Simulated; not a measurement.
# How well the gap of GaN (honeycomb multilayer) can be computed, part 2 of 2

The study climbs from cheap functionals to G0W0 on GaN (honeycomb multilayer) and then asks what each convergence step is worth.

Density functionals, hybrids, G0W0, plane waves, PAW. Known limits of the many-body steps: not at the basis limit; coarse mesh for a sheet; no spin-orbit coupling.

So far. Step 4 (HSE06): The gap stands +1.23 eV against PBE. Step 5 (G0W0, 6×6×1 mesh, 150 empty bands, screening to 36 eV …): The gap on the mesh goes from 1.91 eV to 3.14 eV, a correction of +1.23 eV. Between the two edge states, bare exchange in place of the xc potential would open the gap by 7.63 eV, and correlation takes back 6.41 eV.

### 6. G0W0, 6×6×1 mesh, 364 empty bands, screening to 65 eV, PAW set soft_1 files

Level of this step: G0W0 on PBE, plane waves, PAW; PAW set soft_1.

Another rung: the empty bands reach about as high as the screening cutoff, so the two stay in balance.

Input file input.yaml:

```yaml
crystal:
  lattice:
    - [3.2778388003, 0.0, 0.0]
    - [-1.6389194002, 2.8386916706, 0.0]
    - [0.0, 0.0, 32.9]
  atoms:
    - { symbol: Ga, position: [0.3333333333, 0.6666666667, 0.4276358944] }
    - { symbol: "N", position: [0.6666666667, 0.3333333333, 0.4261069584] }
    - { symbol: Ga, position: [0.6666666667, 0.3333333333, 0.5] }
    - { symbol: "N", position: [0.3333333333, 0.6666666667, 0.5] }
    - { symbol: Ga, position: [0.3333333333, 0.6666666667, 0.5723641056] }
    - { symbol: "N", position: [0.6666666667, 0.3333333333, 0.5738930416] }
  periodic: [true, true, false]
kpoints:
  mp_grid: { grid: [6, 6, 1] }
hamiltonian:
  xc: pbe
  pseudopotentials: { kind: paw, paw: { folder: soft_1 } }
scf:
  occupations: { method: fixed }
  convergence: { dr2_threshold: 1.0e-10 }
gw:
  n_empty_bands: 364
  ecut_chi: 65.0
  qp_bands: [v2, c2]
  qp_kpoints: band_edges
  screening: { model: contour_deformation }
```

Run with:

```
> dft run input.yaml --threads 4 --pin off --max-ram 17510MiB --backend cpu --events-out ev --progress --plain --runs-dir out
```

Numbers of over 12 decimals in the logs are rounded to 6 here.

Log:

```text
[...]
Crystal: 6 atoms, lattice volume = 306.127 Å³
Basis set: ecut = 420 eV, 6085 PW (Γ)
Bands: 33, of which v1, the nominal top of the filled ones, is band 27 counted from 1 (26 counted from 0)
Symmetry: 12 space group operations
[...]
k-points: 7 of 36 (time reversal used)
[...]
SCF iter   1: F=—  HF=-12508.825931 eV  |F-HF|=—  |Δ(HF+E_count)|=         —  Δρ=8.08e-2  dr2=2.40e1  ethr=3.10e-3  ⟨swp⟩=6.9  Hψ=1184  notcnv=0  defer=22
[...]
SCF iter  14: F=-12502.086378 eV  HF=-12502.086378 eV  |F-HF|=2.78e-10  |Δ(HF+E_count)|=  4.38e-10  Δρ=1.42e-7  dr2=6.24e-11  ethr=1.00e-12  ⟨swp⟩=3.1  Hψ=626  notcnv=0
SCF 1 converged in 14 iterations: F = -12502.086378 eV  dr2 = 6.24e-11
[...]
G₀W₀ screening: q 1/7
[... further progress lines ...]
SCF converged after 14 iterations
Free energy (F): -12502.086378 eV
[...]
Internal energy: -12502.086378 eV  (E = F + TS)
E sigma→0 (E₀):  -12502.086378 eV
Fermi energy:    -5.262918 eV
[...]
--- Band table (eV; the first three rows and the last of 7) ---
  k-point 0: bands = [... 23 lower, -5.9257, -5.9257, -5.6830, -5.6830, -3.3497, -2.0816, -1.8739 (-1.8739°), -0.3785 (-0.3866°), ... 2 higher]
  k-point 1: bands = [... 23 lower, -6.8019, -6.4007, -6.0645, -5.3360, -1.9415, -1.4191 (-1.4190°), -0.6801 (-0.6801°), 0.0790 (0.0742°), ... 2 higher]
  k-point 2: bands = [... 23 lower, -7.2203, -6.7776, -6.2454, -5.4157, -0.9350, -0.7084, -0.4763, 0.7150 (0.7150°), ... 2 higher]
  k-point 6: bands = [... 23 lower, -8.8637, -6.6030, -6.4637, -5.3247, 0.1149, 0.8730, 1.9863, 2.0098, ... 2 higher]
  ° read free of the cell's end (the report's vacuum.weakly_bound_levels)
[...]
0    26     -5.6830   -24.1107     3.1352   -20.4250  0.7627    -6.2393    -6.2335  root
     0    27     -5.6830   -24.1107     3.1352   -20.4250  0.7627    -6.2393    -6.2335  root
     0    28     -3.3497   -10.5301    -3.0489   -14.4766  0.8030    -2.4376    -2.4522  root
     0    29     -2.0816   -10.8037    -2.8599   -14.7874  0.7864    -0.9298    -0.9578  root
     1    26     -6.0645   -23.5299     3.2058   -19.7584  0.7606    -6.6365    -6.6301  root
     1    27     -5.3360   -21.1758     3.0975   -17.6101  0.7549    -5.8086    -5.8042  root
     1    28     -1.9415   -10.3457    -3.0367   -14.3647  0.7955    -0.9392    -0.9592  root
     1    29     -1.4191    -8.7027    -2.9870   -12.6765  0.7978    -0.4075    -0.4322  root
     2    26     -6.2454   -20.5653     3.3078   -16.5686  0.7457    -6.9463    -6.9341  root
     2    27     -5.4157   -21.5761     3.2666   -17.8152  0.7509    -5.9151    -5.9099  root
     2    28     -0.9350    -7.7320    -3.5106   -12.1069  0.7999    -0.0537    -0.0707  root
     2    29     -0.7084    -9.1127    -3.7683   -13.9087  0.7943     0.3441     0.3193  root
     3    26     -5.8912   -21.3586     3.3415   -17.4124  0.7479    -6.5043    -6.4958  root
     3    27     -5.7791   -21.2126     3.2775   -17.3179  0.7475    -6.4051    -6.3964  root
     3    28     -1.0109    -8.2005    -3.6764   -12.7045  0.8018    -0.1691    -0.1834  root
     3    29     -0.9816    -8.9507    -3.7151   -13.5679  0.8017    -0.0629    -0.0797  root
     4    26     -6.3587   -20.4890     3.3141   -16.4783  0.7462    -7.0683    -7.0553  root
     4    27     -5.2629   -21.6554     3.2322   -17.9687  0.7520    -5.7216    -5.7174  root
     4    28     -0.6821    -6.8960    -3.2203   -10.9668  0.7999     0.1834     0.1683  root
     4    29     -0.5793    -8.3280    -3.2754   -12.5903  0.7926     0.4332     0.4076  root
     5    26     -5.7493   -21.5510     3.3260   -17.6703  0.7487    -6.3109    -6.3041  root
     5    27     -5.6516   -21.3485     3.2829   -17.4765  0.7484    -6.2484    -6.2406  root
     5    28     -0.1055    -7.0599    -3.6490   -11.5349  0.7950     0.7368     0.7205  root
     5    29     -0.1011    -7.5971    -3.6890   -12.1692  0.7925     0.8016     0.7820  root
     6    26     -6.4637   -20.8003     3.5022   -16.5971  0.7363    -7.1800    -7.1648  root
     6    27     -5.3247   -21.8515     3.2943   -18.0299  0.7487    -5.8579    -5.8520  root
     6    28      0.1149    -6.4006    -3.8576   -11.0637  0.7956     0.9361     0.9203  root
     6    29      0.8730    -7.5584    -3.9542   -12.5251  0.7687     1.9158     1.8855  root
```

Run time: 2.4 min. Hardware: 4 threads of Arm Neoverse V2, shared host; peak memory 3.4 GiB.

This step gave:

* bands summed: 391
* plane waves in the screening matrix: 367
* q-points in the mesh: 36
* G0W0 gap on the mesh: 3.265 eV
* k of the valence top: 0.1667, 0.1667, 0
* k of the conduction bottom: 0, 0, 0
* starting gap on the mesh: 1.913 eV
* Z at the valence top: 0.7520
* Z at the conduction bottom: 0.8030
* least direct G0W0 gap on the computed points: 3.781 eV

Against the run with 6×6×1 mesh, 150 empty bands, screening to 36 eV, PAW set soft_1 files, the gap moves by +0.13 eV.

Limits: finite bands, cutoff and mesh; coarse mesh for a sheet; no spin-orbit coupling. v1 is the top filled band, c1 the lowest empty one. Levels before and after the correction, in eV, zero at the valence-band top of each column:

```tsv
	conduction bottom	valence top
Kohn-Sham	1.91	0.00
G0W0	3.27	0.00
```

```tsv
	level	occupation	energy (eV)
Kohn-Sham	Γ v2-v1	2	-0.420
Kohn-Sham	Γ c1	0	1.913
Kohn-Sham	Γ c2	0	3.181
Kohn-Sham	(0.167 0.167 0) v2	2	-1.096
Kohn-Sham	(0.167 0.167 0) v1	2	0.000
Kohn-Sham	(0.167 0.167 0) c1	0	4.581
Kohn-Sham	(0.167 0.167 0) c2	0	4.684
G0W0	Γ v2-v1	2	-0.516
G0W0	Γ c1	0	3.265
G0W0	Γ c2	0	4.760
G0W0	(0.167 0.167 0) v2	2	-1.338
G0W0	(0.167 0.167 0) v1	2	0.000
G0W0	(0.167 0.167 0) c1	0	5.886
G0W0	(0.167 0.167 0) c2	0	6.125
```

The parts of the quasiparticle energy at the two band edges (eV; QP = start + Σx + Σc − Vxc):

```tsv
run	edge	start	Σx	Σc	Vxc	Z	QP
177 bands	valence top	-5.26	-21.66	3.44	-17.97	0.76	-5.51
177 bands	conduction bottom	-3.35	-10.53	-2.97	-14.48	0.81	-2.37
391 bands	valence top	-5.26	-21.66	3.23	-17.97	0.75	-5.72
391 bands	conduction bottom	-3.35	-10.53	-3.05	-14.48	0.80	-2.45
```

### 7. The ladder

Times are wall times on 4 threads of Arm Neoverse V2, shared host, good to a factor of about two. G0W0 rows are gaps on the mesh, lowered by the amount that the mesh misses the start's edges, a rough step that assumes the same correction there.

```tsv
level	gap (eV)	least direct gap (eV)	time
PBE	1.90	2.33	5.2 s
PBE+SOC	1.90	2.33	25 s
HSE06	3.13	3.57	63 s
G0W0@PBE (150 empty bands)	3.12	-	33 s
G0W0@PBE (364 empty bands)	3.25	-	2.4 min
```

### 8. Adding up the best estimate

```tsv
term	eV	running total (eV)
G0W0 on the mesh, top rung	3.265	3.265
to the limit, by a line in one over the bands through the two top rungs	+0.105	3.370
band edges off the mesh	−0.015	3.355
spin-orbit change, from PBE	−0.001	3.353
```

### 9. Results

```
PBE gap                                        : 1.90 eV, indirect
HSE06                                          : 3.13 eV
G0W0, top rung on the mesh                     : 3.27 eV
best estimate, G0W0@PBE with spin-orbit change : 3.35 eV
GW settings of the top rung                    : 6×6×1 mesh, 364 empty bands, screening to 65 eV, PAW set soft_1 files
known limits                                   : one-shot GW, static lattice; one k mesh, untested; coarse mesh for a sheet
```

What this shows: The best estimate for G0W0@PBE is 3.35 eV, indirect by PBE+SOC, against 1.90 eV at the start (both with spin-orbit coupling). The limit rests on the two highest rungs, unchecked by another pair. Among the functionals HSE06 comes nearest: −0.23 eV from the estimate. All runs took 4.5 min, 66 % of it in G0W0. The mesh in the plane is coarse for a sheet; gap and any exciton binding can still move on denser ones.

[Paths, hosts, dates, memory and timing lines, banners, echoed tables and standing remarks are left out of the program output.]

[Logs are printed without paths, hosts, clocks, repeated set-up lines and the standing remarks that a program may print on its own settings, such as how far it seeks lower states.]

[Runs of the session that timed out or met a known fault of the program may be left out.]

[Cells called generated may have been cut or substituted from an entry of the Crystallography Open Database or the Materials Project.]

[Hosts, paths, dates, database ids (printed as entryN), source tags and the programs' standing remarks are cut or masked in the printed files.]
